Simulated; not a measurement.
**Simulated STM of Ta(110)-(2x1)-Si surface alloy**

Aim: Tersoff-Hamann images and vacuum spectra of Ta(110)-(2x1)-Si surface alloy.

Method: plane-wave DFT, PBE, built-in PAW, in the first sound run; inputs show where later runs differ.

This is a report of a sequence of runs, with most program output left out.

### 1. Starting point

The cell holds 8 atoms: 7 Ta and 1 Si. Its edges and angles: a = 5.733 Å, b = 2.867 Å, c = 24.322 Å, α = 90.0°, β = 90.0°, γ = 70.5°. Vacuum lies along c.

### 2. Relaxing the slab

The structure is relaxed first, because levels and dipoles at a surface follow the positions of the outer atoms.

Contents of input.yaml:

```yaml
crystal:
  lattice:
    - [5.7330881731, 0.0, 0.0]
    - [0.9555146955, 2.7026036829, 0.0]
    - [0.0, 0.0, 24.3215703372]
  atoms:
    - { symbol: Ta, position: [0.0, 0.0, 0.3494840128] }
    - { symbol: Ta, position: [0.5, 0.0, 0.3494840128] }
    - { symbol: Ta, position: [0.25, 0.5, 0.4457164277] }
    - { symbol: Ta, position: [0.75, 0.5, 0.4457164277] }
    - { symbol: Ta, position: [0.0, 0.0, 0.5419488425] }
    - { symbol: Ta, position: [0.5, 0.0, 0.5419488425] }
    - { symbol: Ta, position: [0.25, 0.5, 0.6381812573] }
    - { symbol: Si, position: [0.75, 0.5, 0.6505159872] }
kpoints:
  mp_grid: { grid: [5, 10, 1] }
hamiltonian:
  xc: pbe
scf:
  occupations: { method: fermi_dirac, width: 0.1 }
  convergence: { dr2_threshold: 1.0e-08 }
efield:
  axis: 3
  dipole_correction: true
  ramp_position: 0.97
  ramp_width: 0.06
relax:
  f_tol: 0.015
  max_steps: 90
  constraints: [{ sites: [0, 1, 2, 3] }]
output:
  write_potential: true
  write_density: true
  volumetric_format: npy
```

On the command line:

```
$ dft run input.yaml --threads 4 --pin off --max-ram 6144MiB --backend cpu --events-out ev --progress --plain --runs-dir out
```

The job ended after 78 s (4 threads of Arm Neoverse V1, shared host; peak memory 0.94 GiB; 5.1 min of CPU time).

The steps of the relaxation:

```csv
step,energy less that of the first step (eV),largest force component (eV/Å)
1,0.0000,1.3149
2,-0.2851,0.8488
3,-0.4206,0.3481
4,-0.4514,0.1508
5,-0.4575,0.0141
```

The run keeps the 2 symmetry operations that it works with, so distortions that break them were not tested.

The atoms that moved most (Å):

```csv
atom,dx,dy,dz,length
Si8,0.000,0.000,-0.542,0.542
Ta7,0.000,0.000,-0.110,0.110
Ta5,0.004,-0.036,-0.006,0.036
Ta6,-0.004,0.036,-0.006,0.036
```

This step gave:

| Quantity | Value |
| --- | --- |
| energy at zero smearing | -70157.8846 eV |
| work function, upper face | 4.172 eV |
| work function, lower face | 4.781 eV |
| dipole along the normal | 0.05221 e·Å |
| step between the vacuum levels | -0.6097 eV |

The relaxation took 5 steps and lowered the energy by 0.46 eV; the largest force on the free atoms ends at 0.014 eV/Å.

The work function of the upper face is 4.17 eV.

### 3. Images and spectra

This step: plane-wave DFT, PBE, built-in PAW; Tersoff-Hamann images.

In the Tersoff-Hamann model the current follows the density of the states between the Fermi level and the bias, at the tip's place. That density is a faint tail, so the mesh is dense, empty bands are added and converged tightly, and narrow windows give the spectrum.

Contents of input.yaml:

```yaml
crystal:
  lattice:
    - [5.7330881731, 0.0, 0.0]
    - [0.9555146955, 2.7026036829, 0.0]
    - [0.0, 0.0, 24.3215703372]
  atoms:
    - { symbol: Ta, position: [0.0, 0.0, 0.3494840128] }
    - { symbol: Ta, position: [0.5, 0.0, 0.3494840128] }
    - { symbol: Ta, position: [0.25, 0.5, 0.4457164277] }
    - { symbol: Ta, position: [0.75, 0.5, 0.4457164277] }
    - { symbol: Ta, position: [0.0028350983, -0.0132072013, 0.5417076668] }
    - { symbol: Ta, position: [0.4971649017, 0.0132072013, 0.5417076668] }
    - { symbol: Ta, position: [0.25, 0.5, 0.6336501017] }
    - { symbol: Si, position: [0.75, 0.5, 0.6282431048] }
kpoints:
  mp_grid: { grid: [12, 22, 1] }
hamiltonian:
  xc: pbe
scf:
  occupations: { method: fermi_dirac, width: 0.05 }
  convergence: { dr2_threshold: 1.0e-09 }
  n_extra_bands: 18
efield:
  axis: 3
  dipole_correction: true
  ramp_position: 0.97
  ramp_width: 0.06
output:
  band_densities:
    - { e_range: [-0.05, 0] }
    - { e_range: [-0.4, 0] }
    - { e_range: [-1.2, 0] }
    - { e_range: [0, 0.05] }
    - { e_range: [0, 0.4] }
    - { e_range: [0, 1.2] }
    - { e_range: [-2.0, -1.8] }
    - { e_range: [-1.8, -1.6] }
    - { e_range: [-1.6, -1.4] }
    - { e_range: [-1.4, -1.2] }
    - { e_range: [-1.2, -1.0] }
    - { e_range: [-1.0, -0.8] }
    - { e_range: [-0.8, -0.6] }
    - { e_range: [-0.6, -0.4] }
    - { e_range: [-0.4, -0.2] }
    - { e_range: [-0.2, 0.0] }
    - { e_range: [0.0, 0.2] }
    - { e_range: [0.2, 0.4] }
    - { e_range: [0.4, 0.6] }
    - { e_range: [0.6, 0.8] }
    - { e_range: [0.8, 1.0] }
    - { e_range: [1.0, 1.2] }
    - { e_range: [1.2, 1.4] }
    - { e_range: [1.4, 1.6] }
    - { e_range: [1.6, 1.8] }
    - { e_range: [1.8, 2.0] }
  band_residual_tolerance: 0.0001
  dos: { projected: true, e_range: [-5, 4] }
  write_potential: true
  write_density: true
  volumetric_format: npy
```

Wall time 2.2 min (4 threads); peak memory 3.3 GiB; 8.8 min of CPU time.

This step gave:

```
energy at zero smearing        : -70157.8837 eV
work function, upper face      : 4.179 eV
work function, lower face      : 4.790 eV
dipole along the normal        : 0.05236 e·Å
decay constant at -0.05 V      : 1.148 Å⁻¹
decay constant at -0.4 V       : 1.170 Å⁻¹
decay constant at -1.2 V       : 1.188 Å⁻¹
decay constant at +0.05 V      : 1.194 Å⁻¹
decay constant at +0.4 V       : 1.093 Å⁻¹
decay constant at +1.2 V       : 0.9657 Å⁻¹
step between the vacuum levels : -0.6115 eV
```

Tip height over the top atom over a1 and a2. Constant current at the density 2.896e-04 e/Å^3, sample bias +1.2 V.

Values in Å, 12 rows by 16 columns, each cell a mean:
```
4.00 4.12 4.20 4.25 4.26 4.24 4.19 4.10 3.95 3.79 3.59 3.40 3.33 3.44 3.63 3.82
4.00 4.12 4.20 4.25 4.26 4.24 4.19 4.10 3.95 3.78 3.59 3.40 3.33 3.44 3.63 3.82
4.00 4.12 4.20 4.25 4.26 4.24 4.19 4.10 3.95 3.78 3.58 3.39 3.32 3.44 3.63 3.82
4.00 4.12 4.20 4.25 4.26 4.24 4.19 4.10 3.95 3.78 3.58 3.39 3.32 3.44 3.63 3.82
4.00 4.12 4.20 4.25 4.26 4.24 4.19 4.10 3.95 3.79 3.59 3.39 3.31 3.43 3.63 3.82
4.00 4.12 4.20 4.25 4.26 4.24 4.19 4.10 3.95 3.79 3.59 3.39 3.31 3.43 3.63 3.82
4.00 4.12 4.20 4.25 4.26 4.24 4.19 4.10 3.96 3.79 3.59 3.40 3.31 3.42 3.62 3.82
4.00 4.12 4.20 4.25 4.26 4.24 4.19 4.10 3.96 3.79 3.60 3.40 3.31 3.42 3.62 3.82
4.00 4.12 4.20 4.25 4.26 4.24 4.19 4.10 3.96 3.79 3.60 3.41 3.32 3.42 3.62 3.82
4.00 4.12 4.20 4.25 4.26 4.24 4.19 4.10 3.96 3.79 3.60 3.41 3.32 3.43 3.62 3.82
4.00 4.12 4.20 4.25 4.26 4.24 4.19 4.10 3.95 3.79 3.60 3.41 3.33 3.43 3.62 3.82
4.00 4.12 4.20 4.25 4.26 4.24 4.19 4.10 3.95 3.79 3.59 3.41 3.33 3.44 3.63 3.82
```
Columns: a1 from 0 to 0.95; rows upwards: a2 from 0 to 0.95.

Tip height over the top atom over a1 and a2. Constant current at the density 1.994e-06 e/Å^3, sample bias -0.05 V.

Values in Å, 12 rows by 16 columns, each cell a mean:
```
3.99 4.09 4.16 4.20 4.22 4.20 4.16 4.09 3.98 3.85 3.72 3.60 3.55 3.60 3.71 3.85
3.98 4.08 4.15 4.19 4.21 4.20 4.16 4.10 3.99 3.87 3.75 3.64 3.58 3.62 3.71 3.84
3.97 4.07 4.14 4.18 4.20 4.19 4.15 4.09 4.00 3.89 3.78 3.69 3.63 3.66 3.73 3.84
3.97 4.06 4.13 4.17 4.19 4.18 4.14 4.09 3.99 3.90 3.80 3.73 3.68 3.70 3.76 3.86
3.98 4.06 4.12 4.16 4.18 4.17 4.13 4.08 3.99 3.90 3.81 3.74 3.71 3.73 3.79 3.88
3.99 4.07 4.13 4.16 4.17 4.16 4.12 4.06 3.97 3.89 3.81 3.75 3.73 3.75 3.81 3.89
4.01 4.08 4.14 4.17 4.18 4.16 4.12 4.05 3.96 3.87 3.79 3.73 3.72 3.76 3.82 3.91
4.02 4.09 4.15 4.18 4.18 4.16 4.12 4.05 3.95 3.85 3.76 3.71 3.70 3.75 3.82 3.92
4.03 4.10 4.16 4.19 4.19 4.17 4.12 4.05 3.94 3.83 3.73 3.67 3.66 3.72 3.81 3.91
4.03 4.11 4.17 4.20 4.21 4.18 4.13 4.06 3.94 3.82 3.70 3.62 3.61 3.68 3.78 3.90
4.02 4.11 4.17 4.21 4.21 4.19 4.14 4.07 3.95 3.82 3.69 3.59 3.56 3.64 3.75 3.88
4.01 4.10 4.17 4.21 4.22 4.20 4.15 4.08 3.96 3.83 3.69 3.58 3.54 3.60 3.73 3.86
```
Columns: a1 from 0 to 0.95; rows upwards: a2 from 0 to 0.95.

Tip height over the top atom over a1 and a2. Constant current at the density 1.759e-03 e/Å^3, sample bias -1.2 V.

Values in Å, 12 rows by 16 columns, each cell a mean:
```
2.46 2.57 2.65 2.70 2.72 2.70 2.65 2.57 2.45 2.33 2.22 2.14 2.10 2.12 2.19 2.31
2.46 2.56 2.64 2.69 2.71 2.69 2.65 2.57 2.46 2.36 2.27 2.20 2.16 2.17 2.22 2.32
2.45 2.55 2.63 2.67 2.69 2.68 2.64 2.57 2.48 2.39 2.32 2.27 2.24 2.23 2.26 2.33
2.46 2.54 2.61 2.66 2.67 2.66 2.62 2.56 2.48 2.41 2.36 2.33 2.31 2.30 2.31 2.36
2.47 2.54 2.60 2.64 2.66 2.65 2.61 2.55 2.48 2.42 2.38 2.36 2.35 2.34 2.35 2.39
2.48 2.55 2.60 2.64 2.65 2.64 2.60 2.54 2.47 2.41 2.38 2.37 2.37 2.37 2.38 2.41
2.49 2.56 2.61 2.65 2.65 2.64 2.59 2.53 2.45 2.39 2.36 2.35 2.36 2.37 2.39 2.43
2.50 2.57 2.63 2.66 2.67 2.65 2.60 2.53 2.44 2.36 2.32 2.32 2.33 2.35 2.38 2.43
2.51 2.58 2.64 2.68 2.68 2.66 2.61 2.53 2.42 2.33 2.28 2.26 2.28 2.31 2.35 2.41
2.50 2.59 2.65 2.69 2.70 2.68 2.62 2.54 2.42 2.30 2.22 2.19 2.20 2.24 2.30 2.39
2.49 2.59 2.66 2.70 2.72 2.69 2.64 2.55 2.42 2.29 2.18 2.13 2.13 2.17 2.25 2.36
2.48 2.58 2.66 2.71 2.72 2.70 2.65 2.56 2.43 2.30 2.18 2.10 2.08 2.12 2.21 2.33
```
Columns: a1 from 0 to 0.95; rows upwards: a2 from 0 to 0.95.

Tip height over the top atom over a1 and a2. Constant current at the density 5.320e-05 e/Å^3, sample bias -1.2 V.

Ten even steps from '0' (3.76 Å) to '9' (4.15 Å):
```
57899999876421000124
57899999876431000124
57899999876431000124
56889999876432100124
56789999876432101124
56789999876432111124
56789998876432111234
56789998876432111234
56789998876432111234
57789998775432111234
67889998765432111234
67889998765432111234
67889998765432111234
67899998765421111234
67899998765421101234
67899998865421001234
67899999875421000134
67899999875421000134
67899999875421000124
57899999875421000124
```
Columns: a1 from 0 to 0.95; rows upwards: a2 from 0 to 0.95.

Density over a1 and a2. Constant height 4 Å over the top atom, sample bias -1.2 V.

Ten even steps from '_' (3.13 × 1e-5 e/Å³) to '@' (7.79 × 1e-5 e/Å³):
```
==++##%%@@@@@@%%##**==--..__________..::
==++##%%@@@@@@%%##**==--..__________..::
==++##%%@@@@@@%%##**==--::..________..::
==++##%%@@@@@@%%##**==--::..________..::
==++**%%%%@@@@%%##**==--::..________..::
==++**##%%@@%%%%##**==--::..______....::
==++**##%%%%%%%%##**==--::..______....::
==++**##%%%%%%%%##++==--::....____..::--
==++**##%%%%%%##**++==--::....____..::--
==++**##%%%%%%##**++==--::....__....::--
==++**##%%%%%%##**++==--::..____....::--
==++##%%%%%%%%##**++==--::..____....::--
==**##%%%%%%%%##**++==::....______..::--
==**##%%%%@@%%##**++==::....______..::--
==**##%%@@@@%%%%**++==::..________..::--
==**##%%@@@@@@%%##++==::..________..::--
==**##%%@@@@@@%%##++==::..________..::--
==**##%%@@@@@@%%##++==::..__________..--
==**##%%@@@@@@%%##++==::..__________..--
==**##%%@@@@@@%%##**==--..__________..--
```
Columns: a1 from 0 to 0.95; rows upwards: a2 from 0 to 0.95.

The local density of states 4 A over the top atom by energy, zero at the Fermi level; values in e/(Å³ eV):

```csv
energy (eV),mean over the cell,over Si (atom 8),over Ta (atom 7)
-1.90,2.1e-5,2.8e-5,1.4e-5
-1.70,3.5e-5,5.0e-5,2.2e-5
-1.50,1.1e-5,1.4e-5,8.2e-6
-1.30,1.6e-5,1.7e-5,1.4e-5
-1.10,3.0e-5,2.9e-5,3.3e-5
-0.90,4.2e-5,3.7e-5,4.7e-5
-0.70,3.3e-5,2.3e-5,4.5e-5
-0.50,5.3e-5,2.9e-5,7.4e-5
-0.30,5.2e-5,3.0e-5,7.3e-5
-0.10,5.6e-5,2.9e-5,8.6e-5
-0.03,4.0e-5,2.1e-5,6.0e-5
0.03,2.7e-5,1.6e-5,3.4e-5
0.10,3.7e-5,1.6e-5,5.8e-5
0.30,6.7e-5,2.9e-5,1.1e-4
0.50,1.8e-4,7.4e-5,2.9e-4
0.70,3.5e-4,9.7e-5,6.3e-4
0.90,5.2e-4,1.5e-4,9.4e-4
1.10,2.9e-4,1.3e-4,4.6e-4
1.30,2.2e-4,1.1e-4,3.4e-4
1.50,2.4e-4,1.4e-4,3.6e-4
1.70,8.9e-5,4.7e-5,1.5e-4
1.90,1.7e-4,8.3e-5,2.9e-4
```

States from 0 to 1.2 eV. Table of planar mean of the window's density by height over the top atom:

```csv
height over the top atom (Å),planar mean of the window's density (e/Å³)
1.50,0.0237
1.75,0.0165
2.00,0.0111
2.25,0.00729
2.50,0.00471
2.75,0.00302
3.00,0.00191
3.25,0.00121
3.50,7.5e-4
3.75,4.7e-4
4.00,2.9e-4
4.25,1.8e-4
4.50,1.1e-4
4.75,6.6e-5
5.00,4.0e-5
5.25,2.4e-5
5.50,1.5e-5
5.75,9.0e-6
6.00,5.4e-6
6.25,3.3e-6
6.50,2.0e-6
6.75,1.2e-6
7.00,7.4e-7
```

Projected DOS per atom over height of the atomic layer and energy from the Fermi level. Layers: Ta2 Ta2 Ta2 TaSi from below.

Ten even steps from '0' (0.21 states/eV) to '9' (2.23 states/eV), each cell a mean:
```
6542
4432
3334
4233
3122
3112
2111
2112
4223
5334
9443
7553
7863
4553
1133
1222
3421
2321
1332
0111
0111
0000
```
Columns: height of the atomic layer (Å) from 8.5 to 15.3; rows upwards: energy from the Fermi level (eV) from -4.97 to 3.71.

Band density in the ca plane at fractional y = 0.500, with atoms of Ta and Si within 0.2 Å of it.

Ten steps, logarithmic in the rise over the least value, from '0' (0.00 × 1e-3 Å⁻³) to '9' (8.64 × 1e-3 Å⁻³), each cell a mean:
```
35678998776788876678775446665431100000000000
35678888777899876677776546776431100000000000
35678888777899876666777645787532100000000000
35678887777888987666677644687532100000000000
35678888777899876666777645787532100000000000
35678888777899876677776546776431100000000000
35678998776788876678775446665431100000000000
45678998766678776778776666765432100000000000
45678888776788877777767788876432100000000000
45678888777899877776677899997532100000000000
45678888777898887776678999998542100000000000
45678888777898887776678999998542100000000000
45678888777899877776677899997532100000000000
45678888776788877777767788876432100000000000
45678998766678776778776666765432100000000000
```
Columns run along c (16.0 Å, from fractional 0.26 to 0.91 of the cell), rows up along a (5.7 Å). Atoms in or near the plane, at fractional coordinates: Ta at (0.45, 0.25), Ta at (0.45, 0.75), Ta at (0.63, 0.25), Si at (0.63, 0.75).

Band density in the ca plane at fractional y = 0.500, with atoms of Ta and Si within 0.2 Å of it.

Ten steps, logarithmic in the rise over the least value, from '0' (0.00 × 1e-2 Å⁻³) to '9' (9.35 × 1e-2 Å⁻³), each cell a mean:
```
34567787666677766677655445555431100000000000
34567777666788766666655445665431000000000000
34567766667888877666555544676431000000000000
34566766667887887665566543576431000000000000
34567766667888877666555544676431000000000000
34567777666788766666655445665431000000000000
34567787666678766677655445555431100000000000
34567887666677776677766655565432100000000000
34667777666788777777667876776532100000000000
35667776667899877766668998997642100000000000
35667766667988887766568998998643100000000000
35667766667988887766568998998643100000000000
35667776667899877766668998997642100000000000
34667777666788777777667776776532100000000000
34567887666677776677766655565432100000000000
```
Columns run along c (16.0 Å, from fractional 0.26 to 0.91 of the cell), rows up along a (5.7 Å). Atoms in or near the plane, at fractional coordinates: Ta at (0.45, 0.25), Ta at (0.45, 0.75), Ta at (0.63, 0.25), Si at (0.63, 0.75).

Band density in the ca plane at fractional y = 0.500, with atoms of Ta and Si within 0.2 Å of it.

Ten steps, logarithmic in the rise over the least value, from '0' (0.00 Å⁻³) to '9' (0.23 Å⁻³), each cell a mean:
```
34567888777788877778765555665432100000000000
34567777777899877777665556666432100000000000
34567777777899887776666555676532100000000000
34567766778988987776666644676532100000000000
34567777777899887776666555676532100000000000
34567777777899877777665556666432100000000000
34567888777788877778765555665432100000000000
34577888776778777788776665665432100000000000
34677887777788877777777877776532100000000000
34667777777899888777778998997642100000000000
34667777778999988776678998998643100000000000
34667777778999988776678998998643100000000000
34667777777899888777778998997642100000000000
34677887777788877777777876776532100000000000
34577888776778777788776665665432100000000000
```
Columns run along c (16.0 Å, from fractional 0.26 to 0.91 of the cell), rows up along a (5.7 Å). Atoms in or near the plane, at fractional coordinates: Ta at (0.45, 0.25), Ta at (0.45, 0.75), Ta at (0.63, 0.25), Si at (0.63, 0.75).

By hand: a state at energy E under a flat barrier decays with κ = 0.512 √(barrier in eV) Å⁻¹. For the window at +0.05 V the mean barrier is 4.18 − (+0.03) = 4.15 eV, so κ = 1.04 Å⁻¹ for states at the zone centre; the fit gives 1.19 Å⁻¹. It is larger, as for states with momentum along the surface, which decay faster.

Over the biases and setpoints the corrugation runs from 0.39 to 1.4 Å.

[end of part 1 of 2]

[Logs are printed without paths, hosts, clocks, repeated set-up lines and the standing remarks that a program may print on its own settings, such as how far it seeks lower states.]

[Hosts, paths, dates, database ids (printed as entryN), source tags and the programs' standing remarks are cut or masked in the printed files.]
